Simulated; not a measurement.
## From r2SCAN to G0W0: MoSeS (P-3m1)

Aim: the quasiparticle gap of MoSeS (P-3m1), starting from r2SCAN.

Program: an electronic-structure code. Level of theory: r2SCAN, then G0W0 on it, plane waves, PAW. Results are calculated unless marked as measured.

### Step 1. Starting point

The structure is trigonal, space group P-3m1 (No. 164). The conventional cell has a = 3.253 Å, b = 3.253 Å, c = 13.617 Å, α = 90.00°, β = 90.00°, γ = 120.00°. Mo has 3 S at 2.41 Å and 3 Se at 2.53 Å nearest. Se has 3 Mo at 2.53 Å nearest. Nearest to S lie 3 Mo at 2.41 Å. Farther neighbours and most contacts between anions are not listed.

The cell and positions are those that the Materials Project relaxed with its own functionals (PBE, PBE+U or r2SCAN), kept fixed.

The logs state that the PAW files were generated under PBE.

### Step 2. Bands along the symmetry lines

Levels along a band path and on the mesh show where this functional puts the band edges.

This step: DFT, r2SCAN, plane waves, PAW; PAW set soft_1.

input.yaml

```yaml
crystal:
  lattice:
    - [3.2525112014, 0.0, 0.0]
    - [-1.6262556007, 2.8167573265, 0.0]
    - [0.0, 0.0, 13.61727037]
  atoms:
    - { symbol: Mo, position: [0.0, 0.0, 0.25914775] }
    - { symbol: Mo, position: [0.0, 0.0, 0.74085225] }
    - { symbol: Se, position: [0.66666667, 0.33333333, 0.86488755] }
    - { symbol: Se, position: [0.33333333, 0.66666667, 0.13511245] }
    - { symbol: S, position: [0.33333333, 0.66666667, 0.3705878] }
    - { symbol: S, position: [0.66666667, 0.33333333, 0.6294122] }
kpoints:
  mp_grid: { grid: [12, 12, 2] }
  band_path:
    path:
      - [[0.0, 0.0, 0.0], [0.5, 0.0, 0.0], [0.33333333, 0.33333333, 0.0], [0.0, 0.0, 0.0], [0.0, 0.0, 0.5], [0.5, 0.0, 0.5], [0.33333333, 0.33333333, 0.5], [0.0, 0.0, 0.5]]
      - [[0.5, 0.0, 0.5], [0.5, 0.0, 0.0]]
      - [[0.33333333, 0.33333333, 0.5], [0.33333333, 0.33333333, 0.0]]
    npoints: 10
hamiltonian:
  xc: r2scan
  pseudopotentials: { kind: paw, paw: { folder: soft_1 } }
scf:
  occupations: { method: fermi_dirac, width: 0.02 }
  n_extra_bands: 6
output:
  eigenvalues: true
  forces: true
  stress: true
  write_density: true
  write_potential: true
  elf: true
  volumetric_format: npy
```

Run with:

```console
$ dft run input.yaml --threads 4 --pin off --max-ram 138240MiB --backend cuda --events-out ev --progress --plain --runs-dir out --devices 1 --max-vram 26GiB
```

Numbers of over 12 decimals in the logs are rounded to 6 here.

What it wrote:

```text
scf.n_extra_bands = 6 over 36 filled bands (N_el = 72.0): the run solves 42 bands
GPUs: using 1 of 1 available (devices: 1).
Engine: dft, x86_64-unknown-linux-gnu
Pseudopotentials: kind: paw
Pseudopotential: Mo, paw, valence charge 14, recommended cutoff 500 eV (meta_gga), soft_1/Mo.paw
Pseudopotential: Se, paw, valence charge 16, recommended cutoff 500 eV (meta_gga), soft_1/Se.paw
Pseudopotential: S, paw, valence charge 6, recommended cutoff 500 eV (meta_gga), soft_1/S.paw
Functional definition: r2SCAN
  parameter k0 = 0.174
  parameter k1 = 0.065
  parameter a1 = 4.9479
  exchange = r2scan_x(k0 = k0, k1 = k1, a1 = a1)
  correlation = r2scan_c
device memory: the entry about to start is reckoned to put 4.5 GiB on a device that reports 35.8 GiB free (of which the cap on the GPU budget leaves the run 26.0 GiB)
GPU FFT provider: cuFFT
GPU libraries: cuBLAS 13.8.2, cuFFT 12.4.0, cuSOLVER 12.3.4
Crystal: 6 atoms, lattice volume = 124.755 Å³
Basis set: ecut = 500 eV, 3151 PW (Γ), exchange–correlation on 96×96×400 points (64 copies of the dense FFT grid, shifted against one another)
Bands: 42, of which v1, the nominal top of the filled ones, is band 36 counted from 1 (35 counted from 0)
Symmetry: 12 space group operations
Space group: P-3m1 (ITA 164), of the structure as read, at distance tolerance 5.0e-5 Å
k-points: 38 of 288
Non-local potential: Mo, projectors of the file, l = 0: 3, l = 1: 2, l = 2: 2, l = 3: 1
Non-local potential: Se, projectors of the file, l = 0: 2, l = 1: 2, l = 2: 3, l = 3: 1
Non-local potential: S, projectors of the file, l = 0: 2, l = 1: 2, l = 2: 1
PAW form: soft (Blöchl's): semilocal exchange-correlation on the pseudo side does not see the compensation charge
PAW frozen core: Mo, regenerated for the run's functional (the file was generated under x = pbe(κ = 0.804, μ = 0.219515), c = pbe(β = 0.066725))
PAW frozen core: Se, regenerated for the run's functional (the file was generated under x = pbe(κ = 0.804, μ = 0.219515), c = pbe(β = 0.066725))
PAW frozen core: S, regenerated for the run's functional (the file was generated under x = pbe(κ = 0.804, μ = 0.219515), c = pbe(β = 0.066725))
PAW one-centre angular grid: Mo, 590 points (default); XC on 160 Gauss nodes
PAW one-centre angular grid: Se, 590 points (default); XC on 160 Gauss nodes
PAW one-centre angular grid: S, 302 points (default); XC on 160 Gauss nodes
Initial density: superposition of atomic densities (chi_scale 0.1, normalization cell, long waves kept (reshape's long-wave potential 0.43 eV rms))
Initial wavefunctions: pseudopotential atomic-orbital guess
GPU buffer pool allocated for 57600 grid points (all kernels)
GPU transforms: local potential and band sums: pruned to the plane-wave sphere, on 24×24×100
Functional: x = r2scan, c = r2scan; τ floored in thin density (d = 2e-4 eV/Å³)
SCF iter   1: F=—  HF=-22709.603596 eV  |F-HF|=—  |Δ(HF+E_count)|=         —  Δρ=5.07e-2  dr2=8.80e0  dr2_τ=1.63e-1  ethr=3.10e-3  ⟨swp⟩=9.0  Hψ=6697  notcnv=0
preconditioner: auto → Resta (q_TF=auto, 2.489 Å⁻¹)  ε∞=6.9  [insulator: Δε(μ)=0.953 eV  Ē_g=8.182 eV  σ=0.020 eV  W_gap=1.00  n_scr=40 (ndim 8)  ℏωp=19.9 eV  f_vac=0.084  D(μ)=0.00/eV (n_scr^D=0)  ε∞_Penn≈6.9]
SCF iter   2: F=—  HF=-22708.463956 eV  |F-HF|=—  |Δ(HF+E_count)|=    1.14e0  Δρ=2.53e-2  dr2=1.43e0  dr2_τ=7.44e-2  ethr=3.10e-3  ⟨swp⟩=3.1  Hψ=2886  notcnv=0  defer=19
SCF iter   3: F=—  HF=-22708.274952 eV  |F-HF|=—  |Δ(HF+E_count)|=   1.89e-1  Δρ=1.15e-2  dr2=2.35e-1  dr2_τ=1.01e-2  ethr=1.99e-3  ⟨swp⟩=2.5  Hψ=2325  notcnv=0  defer=19
SCF iter   4: F=—  HF=-22708.263746 eV  |F-HF|=—  |Δ(HF+E_count)|=   1.12e-2  Δρ=3.25e-3  dr2=3.86e-2  dr2_τ=2.21e-3  ethr=3.26e-4  ⟨swp⟩=3.2  Hψ=2815  notcnv=0  defer=19
SCF iter   5: F=—  HF=-22708.262180 eV  |F-HF|=—  |Δ(HF+E_count)|=   1.57e-3  Δρ=1.86e-3  dr2=8.75e-3  dr2_τ=6.92e-4  ethr=5.35e-5  ⟨swp⟩=3.2  Hψ=2432  notcnv=0  defer=38
SCF iter   6: F=—  HF=-22708.262528 eV  |F-HF|=—  |Δ(HF+E_count)|=   3.48e-4  Δρ=5.68e-4  dr2=1.09e-3  dr2_τ=4.71e-5  ethr=1.22e-5  ⟨swp⟩=2.2  Hψ=2355  notcnv=0  defer=38
SCF iter   7: F=—  HF=-22708.262528 eV  |F-HF|=—  |Δ(HF+E_count)|=   4.48e-7  Δρ=2.56e-4  dr2=1.33e-4  dr2_τ=4.06e-6  ethr=1.52e-6  ⟨swp⟩=2.0  Hψ=2850  notcnv=0  defer=38
SCF iter   8: F=—  HF=-22708.262504 eV  |F-HF|=—  |Δ(HF+E_count)|=   2.48e-5  Δρ=7.91e-5  dr2=1.33e-5  dr2_τ=3.45e-7  ethr=1.85e-7  ⟨swp⟩=2.0  Hψ=2839  notcnv=0  defer=38
SCF iter   9: F=—  HF=-22708.262587 eV  |F-HF|=—  |Δ(HF+E_count)|=   8.34e-5  Δρ=2.11e-5  dr2=7.82e-7  dr2_τ=1.83e-8  ethr=1.84e-8  ⟨swp⟩=2.0  Hψ=2259  notcnv=0  defer=38
SCF iter  10: F=-22708.262588 eV  HF=-22708.262588 eV  |F-HF|=1.75e-8  |Δ(HF+E_count)|=   6.79e-7  Δρ=5.26e-6  dr2=2.75e-8  dr2_τ=7.65e-10  ethr=1.39e-10  ⟨swp⟩=17.6  Hψ=17768  notcnv=0
SCF 1 converged in 10 iterations: F = -22708.262588 eV  dr2 = 2.75e-8
  greatest PAW one-centre occupation: 1.000 electrons in one spin orbital (limit 2), on the Se atom at site 2 (counted from 0), in its partial waves of l = 2
device memory: the entry about to start is reckoned to put 6.7 GiB on a device that reports 35.7 GiB free (of which the cap on the GPU budget leaves the run 26.0 GiB)
NSCF: frozen V_eff on 93 k-points, pencils in batches of 32, up to order 188
SCF converged after 10 iterations
Free energy (F): -22708.262588 eV
Harris-Foulkes:  -22708.262588 eV  (|F-HF|=1.75e-8)
Internal energy: -22708.262588 eV  (E = F + TS)
E sigma→0 (E₀):  -22708.262588 eV
Fermi energy:    10.442469 eV
--- Per-component energies (eV) ---
  E_band       = -1159.873564
  E_kinetic    = 1275.596232
  E_local      = -11355.297633  (includes V_loc(G=0)·N_el)
  E_nonlocal   = -344.221610
  E_hartree    = 5409.392515
  E_xc         = -672.148774
  E_vxc        = -864.188008  (∫ρ·V_xc dr)
  E_paw        = -11973.498310  (= ΣΔE_a)
  E_vpaw       = -741.374605  (= ΣTr[D̂ρ^β])
  E_aug_tail   = 0.000029  (compensation charges beyond the density's cutoff)
  E_vtau       = 50.829751  (kinetic-family band-sum trace: ∫τ·v_τ [+ j·A + Jᵃ·Aᵃ] dr)
  E_ewald      = -5043.893581
  E_core_change = -4.191456  (= ΣΔE_core)
  E_smearing   = -0.000000  (= −TS)
  E_closure    = -0.000000  (closes the sum)
  Σ components = -22708.262588   (vs F -22708.262588, Δ=0.00e0)
--- Forces (eV/Å), atoms counted from 1 ---
  atom   1  Mo    -0.00000000     0.00000000    -0.04694320
  atom   2  Mo     0.00000000    -0.00000000     0.04694320
  atom   3  Se    -0.00000000     0.00000000    -0.04083203
  atom   4  Se    -0.00000000    -0.00000000     0.04083203
  atom   5  S      0.00000000    -0.00000000     0.02478788
  atom   6  S      0.00000000     0.00000000    -0.02478788
  max |Σ_I F_I| component: 6.94e-18 eV/Å
--- Stress (GPa, compression-positive) ---
       -0.088835       0.000000       0.000000
       -0.000000      -0.088835      -0.000000
        0.000000      -0.000000      -0.119374
  P = ⅓ Tr σ = -0.0990 GPa (-0.990 kbar)
--- Band table (eV; the first three rows and the last of 38) ---
  k-point 0: bands = [... 32 lower, 8.0624, 8.2135, 9.1142, 9.9081, 12.3469, 12.3469, 12.4052, 12.4052, ... 2 higher]
  k-point 1: bands = [... 32 lower, 8.0621, 8.0621, 9.4133, 9.8180, 12.3598, 12.3598, 12.3890, 12.3890, ... 2 higher]
  k-point 2: bands = [... 32 lower, 8.0555, 8.5649, 9.1133, 9.7830, 12.1931, 12.2420, 12.3070, 12.4433, ... 2 higher]
  k-point 37: bands = [... 32 lower, 7.1824, 7.1824, 9.3844, 9.3844, 11.0131, 11.0275, 12.3675, 12.3675, ... 2 higher]
```

The job ended after 7.7 s (1 × NVIDIA H100 80GB HBM3 (shared by 3 runs) with 4 threads of AMD EPYC 7R13 (Zen 3), shared host; peak memory 1.2 GiB).

Numbers from this step:

```yaml
pressure: -0.09901 GPa
filled_bands: 36
gap: 1.104 eV
valence_top_at: Γ
conduction_bottom_at: K
least_direct_gap: 1.629 eV
```

Over mesh and path the gap is 1.104 eV, from k = Γ to k = (0.333, 0.333, 0.000). The least direct gap found is 1.629 eV, at k = (0.333, 0.333, 0.500).

Electronic bands along the path, in eV, zero at the top of the highest nominally filled band:

```
    point  band 33  band 34  band 35  band 36  band 37  band 38  band 39  band 40
        Γ    -1.85    -1.69    -0.79     0.00     2.44     2.44     2.50     2.50
  halfway    -2.11    -1.63    -1.25    -1.03     1.35     1.92     1.98     2.00
        M    -1.45    -1.38    -1.25    -1.03     1.67     1.69     2.11     2.12
  halfway    -2.68    -2.28    -0.85    -0.73     1.50     1.58     2.31     2.57
        K    -2.73    -2.73    -0.53    -0.53     1.10     1.12     2.56     2.56
  halfway    -1.91    -1.56    -1.18    -1.08     1.17     1.63     1.89     2.09
        Γ    -1.85    -1.69    -0.79     0.00     2.44     2.44     2.50     2.50
  halfway    -1.85    -1.85    -0.64    -0.04     2.44     2.44     2.49     2.49
        A    -1.85    -1.85    -0.49    -0.09     2.45     2.45     2.48     2.48
  halfway    -2.11    -1.84    -1.21    -1.03     1.49     1.75     1.95     1.96
        L    -1.42    -1.41    -1.17    -1.07     1.68     1.68     2.08     2.15
  halfway    -2.52    -2.45    -0.80    -0.77     1.52     1.56     2.37     2.48
        H    -2.73    -2.73    -0.52    -0.52     1.10     1.12     2.46     2.46
  halfway    -1.83    -1.64    -1.18    -1.10     1.32     1.50     1.88     1.99
        A    -1.85    -1.85    -0.49    -0.09     2.45     2.45     2.48     2.48
jump to L    -1.42    -1.41    -1.17    -1.07     1.68     1.68     2.08     2.15
  halfway    -1.44    -1.39    -1.21    -1.04     1.67     1.68     2.09     2.14
        M    -1.45    -1.38    -1.25    -1.03     1.67     1.69     2.11     2.12
jump to H    -2.73    -2.73    -0.52    -0.52     1.10     1.12     2.46     2.46
  halfway    -2.73    -2.73    -0.53    -0.53     1.10     1.12     2.50     2.50
        K    -2.73    -2.73    -0.53    -0.53     1.10     1.12     2.56     2.56
```

Electrostatic potential energy in the ac plane at fractional y = 0.333, with atoms of Se and S within 0.2 Å of it. With pseudopotentials it is smooth inside the atoms' cores, unlike the true potential.

Ten even steps from '0' (-20 eV) to '9' (15 eV), each cell a mean:
```
99999999999999999
99999988765555678
78999874357887435
78888864358987434
77777777544444567
65444567888888877
64434567888888877
77777777532112467
78998874000000015
89999986210000147
99999999887677889
99999999999999999
99999999999999999
99989999999999999
87767788999999998
77666788999999988
76656678899999887
54333567889998877
66555677889999887
77666778899999988
76555678899999988
87767788999999998
99999999999999999
99999999999999999
```
Columns run along a (3.3 Å; values clipped at the 3rd and 97th percentile), rows up along c (13.6 Å). Atoms in or near the plane, at fractional coordinates: Se at (0.67, 0.86), S at (0.67, 0.63).

ELF in the ac plane at fractional y = 0.333, with atoms of Se and S within 0.2 Å of it. It is the smooth field of the valence electrons, not physical close to the nuclei.

Ten even steps from '_' (0.01) to '@' (0.93), each cell a mean:
```
..__________..--++**########**==--
++::____..--**%%@@@@@@@@@@@@@@%%##
##==....::++##%%%%**++====++##%%%%
##++::..--++##%%##++--..::--**##%%
==::......--++**####********####**
::::::::::::..::::------------::::
::::----::::..::--------------::::
==::......::++##%%%%##****##%%##**
##==::..::++%%%%%%++..____::**%%%%
##--..__..++##@@@@%%******##%%@@%%
==..______::++##@@@@@@@@@@@@@@%%##
______________..::--==++++==--::..
..::::--::....____________________
++########**++--..____________..--
##%%%%%%%%##**++::..________..--++
####%%%%%%##**==--..________..--++
------==----::::::::........::::::
::::::--::::....::--======----::::
::::------::::::::::::::::::::::::
++**####****++==--....____..::--==
####%%%%%%##**++--..________::==**
####%%%%####**==::..________..--++
==++******++==::..____________..::
____......________________________
```
Columns run along a (3.3 Å), rows up along c (13.6 Å). Atoms in or near the plane, at fractional coordinates: Se at (0.67, 0.86), S at (0.67, 0.63).

(Part 1 of 2 ends here.)

[Paths, hosts, dates, memory and timing lines, banners, echoed tables and standing remarks are left out of the program output.]

[Logs are printed without paths, hosts, clocks, repeated set-up lines and the standing remarks that a program may print on its own settings, such as how far it seeks lower states.]

[Runs of the session that timed out or met a known fault of the program may be left out.]

[Cells called generated may have been cut or substituted from an entry of the Crystallography Open Database or the Materials Project.]

[Hosts, paths, dates, database ids (printed as entryN), source tags and the programs' standing remarks are cut or masked in the printed files.]

[Where an RPA ε∞ is given, it is that of the G0W0 mesh and is not shown converged in it. Names of k-points follow the symmetry that the program found, which can be lower than the space group named. Band edges on a path are those of the sampled points; other points can move an edge, and change direct to indirect where valleys lie close.]

[Hybrid gaps are those of their k-mesh and are not shown converged in it.]
